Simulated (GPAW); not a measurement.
Records of electronic-structure calculations.

```json
{"subject": "STM contrast on puckered SnS monolayer", "lattice_ang": [[4.3181, -0.0, 0.0], [0.0, 4.0678, 0.0], [0.0, 0.0, 18.8603]], "atoms": [["Sn", 0.0408, 1.0, 0.4242], ["S", 0.4592, 0.5, 0.4398], ["S", 0.9592, 0.0, 0.5602], ["Sn", 0.5408, 0.5, 0.5758]], "method": "GPAW, PAW setups; slab in vacuum (and 1 further level or step)", "program": "GPAW 26.7.0", "settings_of_one_run": "mode pw, cutoff 400 eV, PBE, k mesh (7, 7), fermi-dirac smearing, smearing width 0.05 eV, nbands 200, dipole on, probe 5.8 Å, height 4 Å, vac 8 Å, STM (-1, 1) V", "cost": "3 runs, 27 min in all on 1 thread of Arm Neoverse V2, shared host (the runs of this entry)", "notes": "The images are of Tersoff-Hamann type: an s-wave tip, no tip-sample forces, heights closer than in a microscope. The layer’s cell and atoms come from the relaxation; spin-orbit coupling and temperature are left out.", "results": {"work_function_both_faces_fermi_level_placed_in_the_gap_by_the_smearing": "3.92 eV", "ionisation_energy_from_the_upper_face_highest_filled_level_on_the_mesh": "4.69 eV", "electron_affinity_from_the_upper_face_lowest_empty_kohn_sham_level_on_the_mesh": "3.15 eV", "dipole_along_the_normal": "3.1e-5 e Å, near the numerical noise", "corrugation_at_minus_1_v": "1.79 Å", "corrugation_at_1_v": "0.120 Å"}}
```

[Logs are printed without paths, hosts, clocks, repeated set-up lines and the standing remarks that a program may print on its own settings, such as how far it seeks lower states.]

[Hosts, paths, dates, database ids (printed as entryN), source tags and the programs' standing remarks are cut or masked in the printed files.]
